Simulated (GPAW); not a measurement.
# Core-hole calculation of the C K edge in SiC (Moissanite, P6_3mc)

How does the C K edge of SiC (Moissanite, P6_3mc) move when the bonds are compressed or stretched?

Program: GPAW 26.7.0. Level of theory: X-ray absorption from dipole matrix elements to empty bands, plane-wave PAW LDA. Results are calculated unless marked as measured.

Most raw output is cut from this account.

### Step 1. The structure

The structure is hexagonal, space group P6_3mc (No. 186). The conventional cell has a = 3.076 Å, b = 3.076 Å, c = 5.048 Å, α = 90.00°, β = 90.00°, γ = 120.00°. Si has 4 C at 1.87 to 1.94 Å nearest. Nearest to C lie 4 Si at 1.87 to 1.94 Å. Farther neighbours are not listed.

### Step 2. Ground state of the crystal

A plain self-consistent run shows whether there is a gap, which decides the set-up of the core-hole run.

Contents of scf.py:

```python
import numpy as np
from ase import Atoms
from ase.parallel import parprint, paropen
from gpaw import GPAW, PW, FermiDirac, Mixer, MixerDif, setup_paths
from gpaw.test import gen
setup_paths.insert(0, '.')
gen('C', name='nch1s', xcname='LDA', corehole=(1, 0, 0), write_xml=True)
from gpaw.mpi import world
world.barrier()

atoms = Atoms('Si2C2',
    cell=[[3.076, 0, 0],
     [-1.538, 2.66389414, 0],
     [0, 0, 5.048]],
    scaled_positions=[[0.66666667, 0.33333333, 0.5],
     [0.33333333, 0.66666667, 0],
     [0.66666667, 0.33333333, 0.885],
     [0.33333333, 0.66666667, 0.385]],
    pbc=True)
atoms.calc = calc = GPAW(legacy_gpaw=True, mode=PW(430, force_complex_dtype=True), xc='LDA', setups={2: 'nch1s'},
    kpts={'size': (9, 9, 5), 'gamma': True}, occupations=FermiDirac(0.05),
    charge=0, mixer=Mixer(0.1, 5, 50), maxiter=150,
    convergence={'density': 0.0001, 'eigenstates': 1e-6}, txt='scf.txt')
energy = atoms.get_potential_energy() + calc.get_reference_energy()
ef = calc.get_fermi_level()
out = dict(energy=energy, fermi=ef, forces=atoms.get_forces().tolist())
parprint(f'all-electron energy {energy:.4f} eV, Fermi level {ef:.4f} eV')
ev = np.array([[calc.get_eigenvalues(k, s) for k in range(len(calc.get_ibz_k_points()))] for s in range(calc.get_number_of_spins())])
out['homo'], out['lumo'], out['counts'] = ev[ev < ef].max(), ev[ev > ef].min(), sorted(set((ev < ef).sum((0, 2)).tolist()))
out['filled'] = (ev[:, 0] < ef).sum(1).tolist()
import json
with paropen('out.json', 'w') as f:
    json.dump(out, f)
```

Command:

```bash
OMP_NUM_THREADS=1 mpirun -n 4 gpaw python scf.py
```

The job ended after 6.1 s (4 MPI ranks of Arm Neoverse V1, shared host; peak memory 0.17 GiB).

The mesh shows a gap of 2.20 eV, so the hole is first treated in a charged cell, without the excited electron.

### Step 3. Supercell without a hole, the energy reference

The photon energy needs a difference of total energies, so the cell and mesh of the coming hole run are first run without a hole.

scf.py: that of step 2 with these lines changed.

```diff
@@ -10,13 +10,25 @@
 
-atoms = Atoms('Si2C2',
-    cell=[[3.076, 0, 0],
-     [-1.538, 2.66389414, 0],
-     [0, 0, 5.048]],
-    scaled_positions=[[0.66666667, 0.33333333, 0.5],
-     [0.33333333, 0.66666667, 0],
-     [0.66666667, 0.33333333, 0.885],
-     [0.33333333, 0.66666667, 0.385]],
+atoms = Atoms('Si8C8',
+    cell=[[-3.076, 0, -5.048],
+     [3.076, 0, -5.048],
+     [3.076, -5.32778828, 0]],
+    scaled_positions=[[0.41666667, 0.08333333, 0.83333333],
+     [0.41666667, 0.08333333, 0.33333333],
+     [0.91666667, 0.58333333, 0.83333333],
+     [0.91666667, 0.58333333, 0.33333333],
+     [0.83333333, 0.16666667, 0.66666667],
+     [0.83333333, 0.16666667, 0.16666667],
+     [0.33333333, 0.66666667, 0.66666667],
+     [0.33333333, 0.66666667, 0.16666667],
+     [0.22416667, 0.89083333, 0.83333333],
+     [0.22416667, 0.89083333, 0.33333333],
+     [0.72416667, 0.39083333, 0.83333333],
+     [0.72416667, 0.39083333, 0.33333333],
+     [0.64083333, 0.97416667, 0.66666667],
+     [0.64083333, 0.97416667, 0.16666667],
+     [0.14083333, 0.47416667, 0.66666667],
+     [0.14083333, 0.47416667, 0.16666667]],
     pbc=True)
-atoms.calc = calc = GPAW(legacy_gpaw=True, mode=PW(430, force_complex_dtype=True), xc='LDA', setups={2: 'nch1s'},
-    kpts={'size': (9, 9, 5), 'gamma': True}, occupations=FermiDirac(0.05),
+atoms.calc = calc = GPAW(legacy_gpaw=True, mode=PW(430, force_complex_dtype=True), xc='LDA', setups={8: 'nch1s'},
+    kpts={'size': (4, 4, 4), 'gamma': True}, occupations=FermiDirac(0.02),
     charge=0, mixer=Mixer(0.1, 5, 50), maxiter=150,
```

Wall time 40 s (4 MPI ranks); peak memory 0.28 GiB.

Reference energy: -71152.305 eV with the cores included.

### Step 4. Spectrum with FCH, C atom 3

The holes are 5.9 Å apart. In GPAW the data set carries the hole's charge, so charge=0 means a charged cell and charge=-1 a neutral one. The excited electron is left out and a uniform background balances the charge. After the field has converged, empty bands are computed with the density fixed and the dipole matrix elements are summed.

The absorber has 3 Si at 1.87 Å and 1 Si at 1.94 Å (distorted tetrahedral, site symmetry 3m).

Contents of xas.py:

```python
import numpy as np
from ase import Atoms
from ase.parallel import parprint, paropen
from gpaw import GPAW, PW, FermiDirac, Mixer, MixerDif, setup_paths
from gpaw.test import gen
setup_paths.insert(0, '.')
gen('C', name='fch1s', xcname='LDA', corehole=(1, 0, 1), write_xml=True)
from gpaw.mpi import world
world.barrier()

atoms = Atoms('Si8C8',
    cell=[[-3.076, 0, -5.048],
     [3.076, 0, -5.048],
     [3.076, -5.32778828, 0]],
    scaled_positions=[[0.41666667, 0.08333333, 0.83333333],
     [0.41666667, 0.08333333, 0.33333333],
     [0.91666667, 0.58333333, 0.83333333],
     [0.91666667, 0.58333333, 0.33333333],
     [0.83333333, 0.16666667, 0.66666667],
     [0.83333333, 0.16666667, 0.16666667],
     [0.33333333, 0.66666667, 0.66666667],
     [0.33333333, 0.66666667, 0.16666667],
     [0.22416667, 0.89083333, 0.83333333],
     [0.22416667, 0.89083333, 0.33333333],
     [0.72416667, 0.39083333, 0.83333333],
     [0.72416667, 0.39083333, 0.33333333],
     [0.64083333, 0.97416667, 0.66666667],
     [0.64083333, 0.97416667, 0.16666667],
     [0.14083333, 0.47416667, 0.66666667],
     [0.14083333, 0.47416667, 0.16666667]],
    pbc=True)
atoms.calc = calc = GPAW(legacy_gpaw=True, mode=PW(430, force_complex_dtype=True), xc='LDA', setups={8: 'fch1s'},
    kpts={'size': (4, 4, 4), 'gamma': True}, occupations=FermiDirac(0.02),
    charge=0, mixer=Mixer(0.1, 5, 50), maxiter=150,
    convergence={'density': 0.0001, 'eigenstates': 1e-6}, txt='scf.txt')
energy = atoms.get_potential_energy() + calc.get_reference_energy()
ef = calc.get_fermi_level()
out = dict(energy=energy, fermi=ef, forces=atoms.get_forces().tolist())
parprint(f'all-electron energy {energy:.4f} eV, Fermi level {ef:.4f} eV')
ev = np.array([[calc.get_eigenvalues(k, s) for k in range(len(calc.get_ibz_k_points()))] for s in range(calc.get_number_of_spins())])
out['homo'], out['lumo'], out['counts'] = ev[ev < ef].max(), ev[ev > ef].min(), sorted(set((ev < ef).sum((0, 2)).tolist()))
out['filled'] = (ev[:, 0] < ef).sum(1).tolist()

from ase.units import Ha
from gpaw.xas import dipole_matrix_elements
nb = int(calc.get_number_of_electrons() / 2) + 101
top, nb = nb, nb + 8 + nb // 12
nscf = calc.fixed_density(kpts={'size': (5, 5, 5), 'gamma': True}, nbands=nb,
    convergence={'bands': top, 'eigenstates': 5e-3}, maxiter=60, txt='nscf.txt')
cell = atoms.cell.array
ops = [cell.T @ U.T @ np.linalg.inv(cell.T) for U in nscf.wfs.kd.symmetry.op_scc]
filled = [32]  # bands filled in the ground state, by spin
E = np.arange(-6, 34, 0.1)
fwhm = np.interp(E, [4, 25], [0.9, 3.5])
Y, X, zero, highest = 0, 0, 1e9, 1e9
for spin in range(nscf.get_number_of_spins()):
    wfs = nscf.wfs
    mine = wfs.bd.get_slice()  # this rank's bands
    A = dipole_matrix_elements(wfs.setups[8])
    eps = np.zeros((wfs.kd.nibzkpts, nb))
    d = np.zeros((3, A.shape[1], wfs.kd.nibzkpts, nb), complex)
    for kpt in wfs.kpt_u:
        if kpt.s == spin and 8 in kpt.P_ani:
            eps[kpt.k, mine] = kpt.eps_n * Ha
            d[:, :, kpt.k, mine] = (kpt.weight * wfs.nspins / 2) ** 0.5 * np.inner(A, kpt.P_ani[8])
    world.sum(eps)
    world.sum(d)
    T = np.einsum('amkn,bmkn->abkn', d, d.conj()).real
    T = sum(np.einsum('ai,ijkn,bj->abkn', R, T, R) for R in ops) / len(ops)
    empty = np.ones_like(eps, bool) & (np.arange(nb) >= filled[spin])
    zero, highest = min(zero, eps[empty].min()), min(highest, eps[:, top - 1].min())
    lines = [(eps, T, empty)] if spin == 0 else lines + [(eps, T, empty)]
for eps, T, empty in lines:
    f = np.einsum('aakn->akn', T).reshape(3, -1)
    x = eps.ravel() - zero
    w = np.interp(x, E, fwhm) / 2.35482
    g = np.exp(-0.5 * ((E[:, None] - x) / w) ** 2) / (w * (2 * np.pi) ** 0.5)
    Y = Y + (f * empty.ravel()) @ g.T
    X = X + (f * ~empty.ravel()) @ g.T
out.update(E=E.round(2).tolist(), xas=Y.tolist(), xes=X.tolist(), zero=zero, valid=highest - zero, nk=len(eps), nb=nb)
for i in range(0, len(E), 10):
    parprint(f'{E[i]:7.2f}', *(f'{v:10.3e}' for v in Y[:, i]))
import json
with paropen('out.json', 'w') as f:
    json.dump(out, f)
```

Command:

```bash
OMP_NUM_THREADS=1 mpirun -n 4 gpaw python xas.py
```

Run time: 3.2 min. Hardware: 4 MPI ranks; peak memory 0.52 GiB; 13 min of CPU time.

The C K spectrum, C atom 3, full core hole (charged cell) (energy from the lowest empty level; intensity scaled to a mean of 1 over the first 20 eV; polarised curves are means over the symmetry-equivalent atoms):

| E (eV) | isotropic | ε ⊥ c | ε ∥ c |
| --- | --- | --- | --- |
| -2.0 | 0.00 | 0.00 | 0.00 |
| -1.0 | 0.00 | 0.00 | 0.00 |
| 0.0 | 0.10 | 0.10 | 0.11 |
| 1.0 | 0.79 | 0.80 | 0.77 |
| 2.0 | 1.00 | 0.93 | 1.14 |
| 3.0 | 1.47 | 1.52 | 1.38 |
| 4.0 | 1.58 | 1.35 | 2.04 |
| 5.0 | 1.90 | 1.98 | 1.75 |
| 6.0 | 1.90 | 1.94 | 1.83 |
| 7.0 | 1.96 | 1.81 | 2.26 |
| 8.0 | 1.61 | 1.72 | 1.41 |
| 9.0 | 0.99 | 1.12 | 0.73 |
| 10.0 | 0.73 | 0.79 | 0.60 |
| 11.0 | 0.61 | 0.59 | 0.64 |
| 12.0 | 0.46 | 0.43 | 0.51 |
| 13.0 | 0.46 | 0.44 | 0.51 |
| 14.0 | 0.46 | 0.40 | 0.57 |
| 15.0 | 0.50 | 0.42 | 0.65 |
| 16.0 | 0.68 | 0.64 | 0.74 |
| 17.0 | 0.81 | 0.84 | 0.76 |
| 18.0 | 0.82 | 0.89 | 0.69 |
| 19.0 | 0.78 | 0.84 | 0.65 |
| 20.0 | 0.76 | 0.80 | 0.67 |
| 21.0 | 0.75 | 0.79 | 0.69 |
| 22.0 | 0.73 | 0.76 | 0.67 |
| 23.0 | 0.66 | 0.68 | 0.62 |
| 24.0 | 0.58 | 0.58 | 0.58 |
| 25.0 | 0.54 | 0.51 | 0.60 |
| 26.0 | 0.56 | 0.51 | 0.65 |

Main maxima below 24 eV (height): 3.3 eV (1.58), 6.7 eV (1.98) and 17.5 eV (0.83). A K edge sees empty p states on the absorber.

The hole costs E(hole) − E(ground) = 276.57 eV, and the lowest empty level of the hole cell on the spectrum's mesh lies at 10.68 eV, which puts the zero at 287.26 eV. One term is added: -6.67 eV, since the hole is spin-paired here and a spin-polarised one costs that much less in the free atom (computed apart). The photon energy is then 280.59 eV. The functional and the charged cell's background leave an error in such absolute values: in the free atom LDA prices this hole 2.9 eV below PBE (computed apart), and PBE is itself good to a few eV.

### Step 5. Reference energy of the supercell

The cell changes for the next run, so it gets a reference energy of its own.

The cell differs from the one that the last finished run ended in (a 5.911 → 5.791 Å, b 5.911 → 5.791 Å, c 6.152 → 6.026 Å).

scf.py: that of step 3 with these lines changed.

```diff
@@ -11,5 +11,5 @@
 atoms = Atoms('Si8C8',
-    cell=[[-3.076, 0, -5.048],
-     [3.076, 0, -5.048],
-     [3.076, -5.32778828, 0]],
+    cell=[[-3.01320687, 0, -4.94495068],
+     [3.01320687, 0, -4.94495068],
+     [3.01320687, -5.21902739, 0]],
     scaled_positions=[[0.41666667, 0.08333333, 0.83333333],
```

Command:

```bash
OMP_NUM_THREADS=1 mpirun -n 4 gpaw python scf.py
```

Elapsed: 50 s, on 4 MPI ranks; peak memory 0.27 GiB; 3.3 min of CPU time.

Reference energy: -71152.001 eV with the cores included.

### Step 6. Spectrum with FCH, C atom 3

Shorter bonds are expected to push antibonding states and scattering resonances up, and longer ones down; the cell is scaled to test that.

Changed against the first core-hole run: volume scale from 1 to 0.94.

xas.py: that of step 4 with these lines changed.

```diff
@@ -11,5 +11,5 @@
 atoms = Atoms('Si8C8',
-    cell=[[-3.076, 0, -5.048],
-     [3.076, 0, -5.048],
-     [3.076, -5.32778828, 0]],
+    cell=[[-3.01320687, 0, -4.94495068],
+     [3.01320687, 0, -4.94495068],
+     [3.01320687, -5.21902739, 0]],
     scaled_positions=[[0.41666667, 0.08333333, 0.83333333],
@@ -45,3 +45,3 @@
 from gpaw.xas import dipole_matrix_elements
-nb = int(calc.get_number_of_electrons() / 2) + 101
+nb = int(calc.get_number_of_electrons() / 2) + 95
 top, nb = nb, nb + 8 + nb // 12
```

Command:

```bash
OMP_NUM_THREADS=1 mpirun -n 4 gpaw python xas.py
```

It took 2.8 min on 4 MPI ranks; peak memory 0.5 GiB.

```
E (eV)  first run  this run
  -2.0       0.00      0.00
  -1.0       0.00      0.00
   0.0       0.10      0.06
   1.0       0.79      0.61
   2.0       1.00      0.95
   3.0       1.47      1.06
   4.0       1.58      1.41
   5.0       1.90      1.63
   6.0       1.90      1.85
   7.0       1.96      2.04
   8.0       1.61      1.93
   9.0       0.99      1.47
  10.0       0.73      0.93
  11.0       0.61      0.75
  12.0       0.46      0.58
  13.0       0.46      0.47
  14.0       0.46      0.47
  15.0       0.50      0.45
  16.0       0.68      0.51
  17.0       0.81      0.69
  18.0       0.82      0.83
  19.0       0.78      0.86
  20.0       0.76      0.82
  21.0       0.75      0.78
  22.0       0.73      0.76
  23.0       0.66      0.74
  24.0       0.58      0.68
  25.0       0.54      0.61
```

Against the first run the r.m.s. difference is 17 %. A shift of +0.6 eV leaves 8 %. The highest intensity below 16 eV goes from 6.7 eV (1.98) to 7.3 eV (2.08).

The photon energy of the zero moves by -0.27 eV.

### Step 7. Supercell without a hole, the energy reference

The cell differs from the one that the last finished run ended in (a 5.791 → 5.852 Å, b 5.791 → 5.852 Å, c 6.026 → 6.090 Å).

scf.py: that of step 5 with these lines changed.

```diff
@@ -11,5 +11,5 @@
 atoms = Atoms('Si8C8',
-    cell=[[-3.01320687, 0, -4.94495068],
-     [3.01320687, 0, -4.94495068],
-     [3.01320687, -5.21902739, 0]],
+    cell=[[-3.04492717, 0, -4.99700661],
+     [3.04492717, 0, -4.99700661],
+     [3.04492717, -5.27396856, 0]],
     scaled_positions=[[0.41666667, 0.08333333, 0.83333333],
```

Command:

```bash
OMP_NUM_THREADS=1 mpirun -n 4 gpaw python scf.py
```

Elapsed: 40 s, on 4 MPI ranks; peak memory 0.27 GiB; 2.6 min of CPU time.

Reference energy: -71152.271 eV with the cores included.

### Step 8. Spectrum with FCH, C atom 3

Changed against the first core-hole run: volume scale from 1 to 0.97.

xas.py: that of step 6 with these lines changed.

```diff
@@ -11,5 +11,5 @@
 atoms = Atoms('Si8C8',
-    cell=[[-3.01320687, 0, -4.94495068],
-     [3.01320687, 0, -4.94495068],
-     [3.01320687, -5.21902739, 0]],
+    cell=[[-3.04492717, 0, -4.99700661],
+     [3.04492717, 0, -4.99700661],
+     [3.04492717, -5.27396856, 0]],
     scaled_positions=[[0.41666667, 0.08333333, 0.83333333],
@@ -45,3 +45,3 @@
 from gpaw.xas import dipole_matrix_elements
-nb = int(calc.get_number_of_electrons() / 2) + 95
+nb = int(calc.get_number_of_electrons() / 2) + 98
 top, nb = nb, nb + 8 + nb // 12
```

Command:

```bash
OMP_NUM_THREADS=1 mpirun -n 4 gpaw python xas.py
```

Elapsed: 2.9 min, on 4 MPI ranks; peak memory 0.5 GiB.

| E (eV) | first run | this run |
| --- | --- | --- |
| -2.0 | 0.00 | 0.00 |
| -1.0 | 0.00 | 0.00 |
| 0.0 | 0.10 | 0.08 |
| 1.0 | 0.79 | 0.72 |
| 2.0 | 1.00 | 0.97 |
| 3.0 | 1.47 | 1.30 |
| 4.0 | 1.58 | 1.47 |
| 5.0 | 1.90 | 1.78 |
| 6.0 | 1.90 | 1.89 |
| 7.0 | 1.96 | 2.03 |
| 8.0 | 1.61 | 1.77 |
| 9.0 | 0.99 | 1.20 |
| 10.0 | 0.73 | 0.80 |
| 11.0 | 0.61 | 0.68 |
| 12.0 | 0.46 | 0.50 |
| 13.0 | 0.46 | 0.46 |
| 14.0 | 0.46 | 0.46 |
| 15.0 | 0.50 | 0.46 |
| 16.0 | 0.68 | 0.59 |
| 17.0 | 0.81 | 0.77 |
| 18.0 | 0.82 | 0.84 |
| 19.0 | 0.78 | 0.82 |
| 20.0 | 0.76 | 0.78 |
| 21.0 | 0.75 | 0.76 |
| 22.0 | 0.73 | 0.75 |
| 23.0 | 0.66 | 0.70 |
| 24.0 | 0.58 | 0.63 |
| 25.0 | 0.54 | 0.56 |

Against the first run the r.m.s. difference is 8 %. The highest intensity below 16 eV goes from 6.7 eV (1.98) to 7.0 eV (2.03).

The photon energy of the zero moves by -0.11 eV.

### Step 9. Reference energy of the supercell

The cell differs from the one that the last finished run ended in (a 5.852 → 5.970 Å, b 5.852 → 5.970 Å, c 6.090 → 6.213 Å).

scf.py: that of step 7 with these lines changed.

```diff
@@ -11,5 +11,5 @@
 atoms = Atoms('Si8C8',
-    cell=[[-3.04492717, 0, -4.99700661],
-     [3.04492717, 0, -4.99700661],
-     [3.04492717, -5.27396856, 0]],
+    cell=[[-3.10645743, 0, -5.09798345],
+     [3.10645743, 0, -5.09798345],
+     [3.10645743, -5.38054209, 0]],
     scaled_positions=[[0.41666667, 0.08333333, 0.83333333],
```

Command:

```bash
OMP_NUM_THREADS=1 mpirun -n 4 gpaw python scf.py
```

Wall time 41 s (4 MPI ranks); peak memory 0.28 GiB.

Reference energy: -71152.133 eV with the cores included.

### Step 10. Spectrum with FCH, C atom 3

Changed against the first core-hole run: volume scale from 1 to 1.03.

xas.py: that of step 8 with these lines changed.

```diff
@@ -11,5 +11,5 @@
 atoms = Atoms('Si8C8',
-    cell=[[-3.04492717, 0, -4.99700661],
-     [3.04492717, 0, -4.99700661],
-     [3.04492717, -5.27396856, 0]],
+    cell=[[-3.10645743, 0, -5.09798345],
+     [3.10645743, 0, -5.09798345],
+     [3.10645743, -5.38054209, 0]],
     scaled_positions=[[0.41666667, 0.08333333, 0.83333333],
@@ -45,3 +45,3 @@
 from gpaw.xas import dipole_matrix_elements
-nb = int(calc.get_number_of_electrons() / 2) + 98
+nb = int(calc.get_number_of_electrons() / 2) + 104
 top, nb = nb, nb + 8 + nb // 12
```

Command:

```bash
OMP_NUM_THREADS=1 mpirun -n 4 gpaw python xas.py
```

Elapsed: 3.3 min, on 4 MPI ranks; peak memory 0.54 GiB; 13 min of CPU time.

```csv
E (eV),first run,this run
-2.0,0.00,0.00
-1.0,0.00,0.00
0.0,0.10,0.10
1.0,0.79,0.83
2.0,1.00,1.05
3.0,1.47,1.59
4.0,1.58,1.70
5.0,1.90,1.97
6.0,1.90,1.89
7.0,1.96,1.89
8.0,1.61,1.48
9.0,0.99,0.86
10.0,0.73,0.69
11.0,0.61,0.56
12.0,0.46,0.44
13.0,0.46,0.46
14.0,0.46,0.46
15.0,0.50,0.55
16.0,0.68,0.74
17.0,0.81,0.82
18.0,0.82,0.79
19.0,0.78,0.76
20.0,0.76,0.75
21.0,0.75,0.75
22.0,0.73,0.70
23.0,0.66,0.62
24.0,0.58,0.54
25.0,0.54,0.53
26.0,0.56,0.57
```

Against the first run the r.m.s. difference is 6 %. Another feature, at 5.0 eV (1.97), becomes the highest below 16 eV; the one at 6.7 eV (1.98) is now at 6.6 eV (1.93).

The photon energy of the zero moves by +0.03 eV.

### Step 11. Supercell without a hole, the energy reference

The cell differs from the one that the last finished run ended in (a 5.970 → 6.027 Å, b 5.970 → 6.027 Å, c 6.213 → 6.273 Å).

scf.py: that of step 9 with these lines changed.

```diff
@@ -11,5 +11,5 @@
 atoms = Atoms('Si8C8',
-    cell=[[-3.10645743, 0, -5.09798345],
-     [3.10645743, 0, -5.09798345],
-     [3.10645743, -5.38054209, 0]],
+    cell=[[-3.13632904, 0, -5.14700553],
+     [3.13632904, 0, -5.14700553],
+     [3.13632904, -5.43228125, 0]],
     scaled_positions=[[0.41666667, 0.08333333, 0.83333333],
```

Command:

```bash
OMP_NUM_THREADS=1 mpirun -n 4 gpaw python scf.py
```

It took 39 s on 4 MPI ranks; peak memory 0.28 GiB.

Reference energy: -71151.785 eV with the cores included.

[end of part 1 of 2]

[Logs are printed without paths, hosts, clocks, repeated set-up lines and the standing remarks that a program may print on its own settings, such as how far it seeks lower states.]

[Hosts, paths, dates, database ids (printed as entryN), source tags and the programs' standing remarks are cut or masked in the printed files.]

[Lists of maxima count a maximum above −3 eV only where it reaches 4 % of the highest in the window and stands out from its surroundings by 2 % of it (1.5 % where it reaches 55 %); shoulders and weaker maxima are passed over, and of the rest the first, up to two pre-edge ones and the few strongest are named.]
